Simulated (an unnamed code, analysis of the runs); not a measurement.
# Scatterers in a linear As chain, part 4 of 4

Wanted: T(E), conductance and thermopower of the chain with each of a few defects.

unnamed code; DFT LDA, plane waves, PAW; relaxation of a chain's period (the session's first sound run).

So far, transmission at the energy nearest the Fermi level, one spin: step 5 (transmission between the leads, 16 atoms, defect CO set …) 0.396. Also channels at the energy nearest the Fermi level, one spin: step 3 (bands of the perfect wire) 3.

## 7. The open system, 14 atoms, defect one atom moved sideways, not relaxed

This step: DFT LDA, plane waves, PAW; transmission of a junction in a chain (unnamed code).

System of this step: linear As chain, one atom moved sideways, not relaxed. The cell holds 14 atoms: 14 As. Its edges and angles: a = 7.500 Å, b = 7.500 Å, c = 31.971 Å, α = 90.0°, β = 90.0°, γ = 90.0°. Regions: held atoms, 8 atoms (8 As); free atoms, 6 atoms (6 As). Vacuum lies along a and b. The structure's axis is c.

The transmission is computed for this geometry in the same way.

input.yaml

```yaml
crystal:
  lattice:
    - [7.5, 0.0, 0.0]
    - [0.0, 7.5, 0.0]
    - [0.0, 0.0, 31.9714378487]
  atoms:
    - { symbol: As, position: [0.5, 0.5, 0.0] }
    - { symbol: As, position: [0.5, 0.5, 0.071428571] }
    - { symbol: As, position: [0.5, 0.5, 0.142857143] }
    - { symbol: As, position: [0.5, 0.5, 0.214285714] }
    - { symbol: As, position: [0.5, 0.5, 0.285714286] }
    - { symbol: As, position: [0.5, 0.5, 0.357142857] }
    - { symbol: As, position: [0.5, 0.5, 0.428571429] }
    - { symbol: As, position: [0.553333333, 0.5, 0.5] }
    - { symbol: As, position: [0.5, 0.5, 0.571428571] }
    - { symbol: As, position: [0.5, 0.5, 0.642857143] }
    - { symbol: As, position: [0.5, 0.5, 0.714285714] }
    - { symbol: As, position: [0.5, 0.5, 0.785714286] }
    - { symbol: As, position: [0.5, 0.5, 0.857142857] }
    - { symbol: As, position: [0.5, 0.5, 0.928571429] }
kpoints:
  mp_grid: { grid: [1, 1, 4] }
scf:
  occupations: { method: fermi_dirac, width: 0.05 }
hamiltonian:
  xc: lda
output:
  transmission:
    e_range: [-2, 2]
    de: 0.035
    kmesh: [1, 1]
    reduced_basis: true
    leads: [[13, 0]]
  dos: { projected: true, e_range: [-4, 3] }
  write_potential: true
  write_density: true
  volumetric_format: npy
```

The run is started by

```sh
$ dft run input.yaml --threads 4 --pin off --max-ram 8192MiB --backend cpu --events-out ev --progress --plain --runs-dir out
```

Numbers of over 12 decimals in the logs are rounded to 6 here.

What it wrote:

```text
[...]
Crystal: 14 atoms, lattice volume = 1798.393 Å³
Basis set: ecut = 420 eV, 35219 PW (Γ)
Bands: 126, of which v1, the nominal top of the filled ones, is band 105 counted from 1 (104 counted from 0)
Symmetry: 4 space group operations
[...]
k-points: 3 of 4
[...]
SCF iter   1: F=—  HF=-66811.572255 eV  |F-HF|=—  |Δ(HF+E_count)|=         —  Δρ=2.40e-3  dr2=9.29e-2  ethr=1.77e-3  ⟨swp⟩=5.3  Hψ=1216  notcnv=0  defer=16
[...]
SCF iter   7: F=-66811.569797 eV  HF=-66811.569797 eV  |F-HF|=4.37e-9  |Δ(HF+E_count)|=   1.05e-7  Δρ=8.30e-7  dr2=1.10e-8  ethr=4.76e-11  ⟨swp⟩=10.3  Hψ=1121  notcnv=0
SCF 1 converged in 7 iterations: F = -66811.569797 eV  dr2 = 1.10e-8
[...]
transmission: 40 of 240 steps passed
transmission: 80 of 240 steps passed
[...]
transmission: 240 of 240 steps passed
[...]
SCF converged after 7 iterations
Free energy (F): -66811.569797 eV
[...]
Internal energy: -66811.503678 eV  (E = F + TS)
E sigma→0 (E₀):  -66811.536738 eV
Entropy (-TS):   -0.066120 eV (-4.723 meV/atom)
Fermi energy:    -2.850535 eV
[...]
--- Band table (eV) ---
  k-point 0: bands = [... 101 lower, -3.6639, -3.6164, -2.9091, -2.9056, -2.9032, -2.9003, -1.8326, -1.7767, ... 17 higher]
  k-point 1: bands = [... 101 lower, -3.6568, -3.1850, -3.1705, -3.0833, -2.6291, -2.5927, -2.1408, -2.0434, ... 17 higher]
  k-point 2: bands = [... 101 lower, -3.4489, -3.4219, -3.4201, -2.5503, -2.5346, -2.3479, -2.3338, -2.2011, ... 17 higher]
--- Transmission ---
  basis      : 497 plane waves across, 40 finite elements along
  points     : 1, standing for a mesh of 1 x 1
[...]
filled         : 24.5 meV under the level at which it is neutral
    channels       : 3.000000e0 a spin
[...]
junction   : crystal 0 to crystal 0, 0.44 to 30.13 Å
    transmission   : 2.997736e0 a spin
[...]
conductance    : 4.1292e14 S/m² at 300 K (4.1292e14 on every other energy)
[...]
resistance     : 1.8648e-6 Ω µm² beyond half of each lead's own
```

The job ended after 44 s (4 threads of Intel Xeon Platinum 8259CL at 2.50GHz (Skylake/Cascade Lake), shared host; peak memory 2.6 GiB).

Numbers from this step:

* energy at zero smearing: -66811.5367 eV
* transmission at the energy nearest the Fermi level, one spin: 2.998
* step of the lead's Hamiltonian: 2.3 meV
* conductance of the junction: 2.998 G₀

The transmission, one spin by energy, zero at the Fermi level:

energy (eV), transmission, one spin and a bar from the least value:
```
   -2.000       2.73 
   -1.790       2.85 #############
   -1.615       2.90 ###################
   -1.405       2.94 ########################
   -1.195       2.96 ##########################
   -0.985       2.98 ############################
   -0.810       2.99 #############################
   -0.600       2.99 ##############################
   -0.390       3.00 ##############################
   -0.215       3.00 ##############################
   -0.075       3.00 ##############################
   -0.005       3.00 ##############################
    0.205       3.00 ##############################
    0.415       2.99 ##############################
    0.590       2.99 #############################
    0.800       2.99 #############################
    1.010       2.98 ############################
    1.185       2.97 ###########################
    1.395       2.96 ##########################
    1.605       2.95 ########################
    1.815       2.93 ######################
```

The open channels of the lead, one spin stays at 3 for energy from -2 to 1.99 eV.

Projected DOS an atom over height of the atomic layer and energy from the Fermi level. Layers: As As As As As As As As As As As As As As (hydrogen named only where alone); broadened by a Gaussian of 0.15 eV, since few k-points sample the long cell.

Values in states/eV, 22 rows by 14 columns, each cell a mean:
```
0.40 0.50 0.59 0.49 0.41 0.49 0.56 0.56 0.56 0.49 0.41 0.49 0.59 0.50
0.53 0.55 0.58 0.56 0.52 0.56 0.59 0.58 0.59 0.56 0.52 0.56 0.58 0.55
0.67 0.59 0.58 0.66 0.60 0.57 0.65 0.69 0.65 0.57 0.60 0.66 0.58 0.59
0.56 0.50 0.50 0.56 0.51 0.50 0.55 0.58 0.55 0.50 0.51 0.56 0.50 0.50
0.51 0.54 0.52 0.52 0.54 0.51 0.53 0.58 0.53 0.51 0.54 0.52 0.52 0.54
0.63 0.68 0.65 0.65 0.68 0.63 0.67 0.72 0.67 0.63 0.68 0.65 0.65 0.68
0.63 0.64 0.64 0.63 0.65 0.62 0.65 0.70 0.65 0.62 0.65 0.63 0.64 0.64
0.65 0.60 0.66 0.60 0.65 0.61 0.64 0.71 0.64 0.61 0.65 0.60 0.66 0.60
0.74 0.69 0.74 0.69 0.74 0.70 0.73 0.81 0.73 0.70 0.74 0.69 0.74 0.69
0.70 0.72 0.69 0.72 0.72 0.69 0.72 0.79 0.72 0.69 0.72 0.72 0.69 0.72
0.72 0.84 0.75 0.77 0.83 0.71 0.83 0.90 0.83 0.71 0.83 0.77 0.75 0.84
0.97 0.89 0.87 0.99 0.89 0.86 1.00 1.01 1.00 0.86 0.89 0.99 0.87 0.89
1.05 0.99 1.05 1.08 0.92 1.04 1.13 1.08 1.13 1.04 0.92 1.08 1.05 0.99
1.21 1.29 1.32 1.17 1.19 1.42 1.39 1.29 1.39 1.42 1.19 1.17 1.32 1.29
1.82 1.80 1.77 1.82 1.96 2.00 1.72 1.51 1.72 2.00 1.96 1.82 1.77 1.80
1.49 1.50 1.52 1.53 1.47 1.31 1.06 0.94 1.06 1.31 1.47 1.53 1.52 1.50
0.35 0.35 0.33 0.32 0.31 0.30 0.32 0.37 0.32 0.30 0.31 0.32 0.33 0.35
0.15 0.14 0.13 0.13 0.14 0.15 0.19 0.24 0.19 0.15 0.14 0.13 0.13 0.14
0.14 0.13 0.12 0.11 0.11 0.13 0.15 0.18 0.15 0.13 0.11 0.11 0.12 0.13
0.10 0.10 0.10 0.10 0.10 0.10 0.12 0.13 0.12 0.10 0.10 0.10 0.10 0.10
0.10 0.11 0.12 0.13 0.13 0.12 0.12 0.14 0.12 0.12 0.13 0.13 0.12 0.11
0.12 0.13 0.14 0.14 0.14 0.14 0.14 0.15 0.14 0.14 0.14 0.14 0.14 0.13
```
Columns: height of the atomic layer (Å) from 0 to 29.7; rows upwards: energy from the Fermi level (eV) from -3.98 to 1.47.

The conductance is 3.00 G₀, with 3 channels a spin open in the lead. The lead's Hamiltonian steps by 2.3 meV, which the program lets pass, though it counts in the error estimate.

## 8. Landauer integrals, 14 atoms

This step: Landauer integrals over the computed T(E), interpolated linearly between its energies (analysis of the runs above).

Numbers from this step:

```
conductance at 300 K, interpolated from T(E) : 2.998 G₀
thermopower at 300 K                         : 0.006044 μV/K
Lorenz number over L0                        : 0.9994
```

T(E) held rigid; rough near sharp steps of T(E). Conductance at 300 K against shift of the leads' level:

```tsv
shift of the leads' level (eV)	conductance at 300 K (G₀)
-1.65	2.89
-1.55	2.91
-1.45	2.93
-1.40	2.94
-1.30	2.95
-1.20	2.96
-1.10	2.97
-1.05	2.98
-0.95	2.98
-0.85	2.99
-0.75	2.99
-0.65	2.99
-0.60	2.99
-0.50	2.99
-0.40	3.00
-0.30	3.00
-0.20	3.00
-0.15	3.00
-0.05	3.00
0.05	3.00
0.15	3.00
0.20	3.00
0.30	3.00
0.40	2.99
0.50	2.99
0.60	2.99
0.65	2.99
0.75	2.99
0.85	2.98
0.95	2.98
1.05	2.98
1.10	2.98
1.20	2.97
1.30	2.97
1.40	2.96
1.45	2.96
1.55	2.95
1.65	2.94
```

T(E) held rigid; rough near sharp steps of T(E). The thermopower at 300 K by shift of the leads' level:

shift of the leads' level (eV), thermopower at 300 K (μV/K) and a bar from the least value:
```
     -1.6     -0.601 
     -1.4     -0.353 #########
     -1.2     -0.225 ##############
     -1.0     -0.147 #################
     -0.8     -0.089 ###################
     -0.6     -0.049 ####################
     -0.4     -0.025 #####################
     -0.2     -0.009 ######################
      0.0      0.006 ######################
      0.2      0.023 #######################
      0.4      0.137 ###########################
      0.6      0.014 #######################
      0.8      0.068 #########################
      1.0      0.085 #########################
      1.2      0.110 ##########################
      1.4      0.150 ############################
      1.6      0.208 ##############################
```

The two levels move by half the bias each and T(E) is held rigid. Table of current from the zero-bias T(E) by bias:

```tsv
bias (V)	current from the zero-bias T(E) (μA)
0.000	0
0.100	23.2
0.200	46.5
0.300	69.7
0.400	92.9
0.500	116
0.600	139
0.700	163
0.800	186
0.900	209
1.000	232
1.100	255
1.200	278
1.300	302
1.400	325
1.500	348
1.600	371
1.700	394
1.800	417
1.900	440
2.000	464
```

The thermopower is 0.00604 μV/K. The Lorenz ratio is 1.00, where the Wiedemann-Franz law gives 1. Moving the level by up to 0.1 eV either way gives -0.0015 to 0.014 μV/K.

## 9. A repeat with changed settings: kpoints.mp_grid.shift = [0.0, 0.0, 0.5]

This step: DFT LDA, plane waves, PAW; transmission of a junction in a chain; changed: kpoints.mp_grid.shift = [0.0, 0.0, 0.5] (unnamed code).

System of this step: linear As chain, CO set into the chain. The cell holds 16 atoms: 14 As, 1 C and 1 O. Cell: a = 7.500 Å, b = 7.500 Å, c = 34.668 Å, α = 90.0°, β = 90.0°, γ = 90.0°. Regions: held atoms, 8 atoms (8 As); free atoms, 8 atoms (6 As, 1 C and 1 O). Vacuum lies along a and b. The structure's axis is c.

The atoms of the transmission run (CO set into the chain) are kept and the input is varied, to see whether the result depends on it. The ELF is not written this time.

input.yaml, the sections that differ from step 7:

```yaml
crystal:
  lattice:
    - [7.5, 0.0, 0.0]
    - [0.0, 7.5, 0.0]
    - [0.0, 0.0, 34.6680378487]
  atoms:
    - { symbol: As, position: [0.5, 0.5, 0.0] }
    - { symbol: As, position: [0.5, 0.5, 0.06587261] }
    - { symbol: As, position: [0.5, 0.5, 0.13174522] }
    - { symbol: As, position: [0.5, 0.5, 0.19761783] }
    - { symbol: As, position: [0.5, 0.5, 0.2623165837] }
    - { symbol: As, position: [0.5, 0.5, 0.3261685804] }
    - { symbol: As, position: [0.5, 0.5, 0.3890153796] }
    - { symbol: As, position: [0.5, 0.5, 0.4594651267] }
    - { symbol: As, position: [0.5, 0.5, 0.6109489659] }
    - { symbol: As, position: [0.5, 0.5, 0.67250589] }
    - { symbol: As, position: [0.5, 0.5, 0.736509561] }
    - { symbol: As, position: [0.5, 0.5, 0.80238217] }
    - { symbol: As, position: [0.5, 0.5, 0.86825478] }
    - { symbol: As, position: [0.5, 0.5, 0.93412739] }
    - { symbol: C, position: [0.5, 0.5, 0.5095499321] }
    - { symbol: O, position: [0.5, 0.5, 0.5434038929] }
kpoints:
  mp_grid: { grid: [1, 1, 4], shift: [0.0, 0.0, 0.5] }
# scf, hamiltonian, output: as in step 7
```

What it wrote:

```text
[...]
Crystal: 16 atoms, lattice volume = 1950.077 Å³
Basis set: ecut = 420 eV, 38243 PW (Γ)
Bands: 132, of which v1, the nominal top of the filled ones, is band 110 counted from 1 (109 counted from 0)
Symmetry: 8 space group operations
[...]
k-points: 2 of 4 (time reversal used)
[...]
SCF iter   1: F=—  HF=-67606.412779 eV  |F-HF|=—  |Δ(HF+E_count)|=         —  Δρ=5.53e-3  dr2=4.87e0  ethr=1.77e-3  ⟨swp⟩=6.0  Hψ=877  notcnv=0  defer=12
[...]
SCF iter  13: F=-67606.115518 eV  HF=-67606.115518 eV  |F-HF|=2.27e-8  |Δ(HF+E_count)|=   1.11e-9  Δρ=4.92e-7  dr2=2.91e-8  ethr=4.55e-11  ⟨swp⟩=11.5  Hψ=713  notcnv=0
SCF 1 converged in 13 iterations: F = -67606.115518 eV  dr2 = 2.91e-8
[...]
transmission: 43 of 258 steps passed
transmission: 86 of 258 steps passed
[...]
transmission: 258 of 258 steps passed
[...]
SCF converged after 13 iterations
Free energy (F): -67606.115518 eV
[...]
Internal energy: -67605.996757 eV  (E = F + TS)
E sigma→0 (E₀):  -67606.056138 eV
Entropy (-TS):   -0.118761 eV (-7.423 meV/atom)
Fermi energy:    -2.875569 eV
[...]
--- Band table (eV) ---
  k-point 0: bands = [... 106 lower, -3.7167, -3.4105, -3.4105, -2.8249, -2.8249, -2.5251, -2.3700, -2.3700, ... 18 higher]
  k-point 1: bands = [... 106 lower, -3.8054, -3.3060, -3.3060, -2.9253, -2.9253, -2.6211, -2.2804, -2.2804, ... 18 higher]
--- Transmission ---
  basis      : 497 plane waves across, 43 finite elements along
  points     : 1, standing for a mesh of 1 x 1
[...]
filled         : 60.4 meV over the level at which it is neutral
    channels       : 3.000000e0 a spin
[...]
junction   : crystal 0 to crystal 0, -0.44 to 31.94 Å
    transmission   : 3.951099e-1 a spin
[...]
conductance    : 5.4213e13 S/m² at 300 K (5.4188e13 on every other energy)
[...]
resistance     : 1.6026e-2 Ω µm² beyond half of each lead's own
```

Wall time 44 s (4 threads); peak memory 2.7 GiB.

This step gave:

- energy at zero smearing: -67606.0561 eV
- transmission at the energy nearest the Fermi level, one spin: 0.3951
- step of the lead's Hamiltonian: 37.6 meV
- conductance of the junction: 0.3936 G₀

Table of transmission, one spin by energy, zero at the Fermi level:

```tsv
energy (eV)	transmission, one spin
-2.00	0.0662
-1.90	0.0726
-1.79	0.0806
-1.69	0.0903
-1.58	0.103
-1.48	0.124
-1.37	0.158
-1.23	0.238
-1.12	0.337
-1.02	0.461
-0.92	0.569
-0.81	0.619
-0.78	0.622
-0.70	0.613
-0.60	0.579
-0.49	0.541
-0.39	0.505
-0.28	0.473
-0.18	0.444
-0.07	0.415
-0.01	0.395
0.07	0.375
0.17	0.344
0.28	0.313
0.38	0.283
0.48	0.256
0.59	0.233
0.69	0.214
0.80	0.200
0.91	0.190
1.01	0.184
1.11	0.181
1.22	0.182
1.36	0.187
1.47	0.194
1.57	0.204
1.68	0.216
1.78	0.231
1.89	0.249
1.99	0.271
```

The open channels of the lead, one spin stays at 3 for energy from -2 to 1.99 eV.

It took 44 s against 46 s for the run it varies, and the conductance is 0.394 G₀ against 0.394 G₀.

The two runs compared:

```tsv
quantity	this run	the run it varies	difference
transmission at the energy nearest the Fermi level, one spin	0.39511	0.39555	-4.4e-4
conductance of the junction (G₀)	0.39358	0.39401	-4.4e-4
```

## 10. Results

| Quantity | Value |
| --- | --- |
| conductance of the perfect wire | 3.00 G₀ |
| conductance, CO set into the chain | 0.394 G₀ |
| thermopower, CO set into the chain | 5.32 μV/K |
| conductance, one atom moved sideways, not relaxed | 3.00 G₀ |
| thermopower, one atom moved sideways, not relaxed | 0.00604 μV/K |

**Reading.** The lowest conductance comes with CO set into the chain (0.394 G₀) and the highest with one atom moved sideways, not relaxed (3.00 G₀). With CO set into the chain, 13 % of the conductance of that run's own lead (3.00 G₀) is left, so it blocks most of the current. With one atom moved sideways, not relaxed, 100 % of the conductance of that run's own lead (3.00 G₀) is left, so it scatters little at the Fermi level. Transport is coherent and elastic here: the atoms are frozen, so scattering by vibrations plays no part. The free region is short: held atoms still bear up to 0.7 eV/Å after a relaxation, and in that cell it isn't centred on the defect. In 2 runs the program finds the step of the lead's Hamiltonian too large, so longer leads may change the transmission. The lead's cell of one atom keeps the chain straight and evenly spaced; a zigzag or dimerised form may lie lower.

[Logs are printed without paths, hosts, clocks, repeated set-up lines and the standing remarks that a program may print on its own settings, such as how far it seeks lower states.]

[Hosts, paths, dates, database ids (printed as entryN), source tags and the programs' standing remarks are cut or masked in the printed files.]
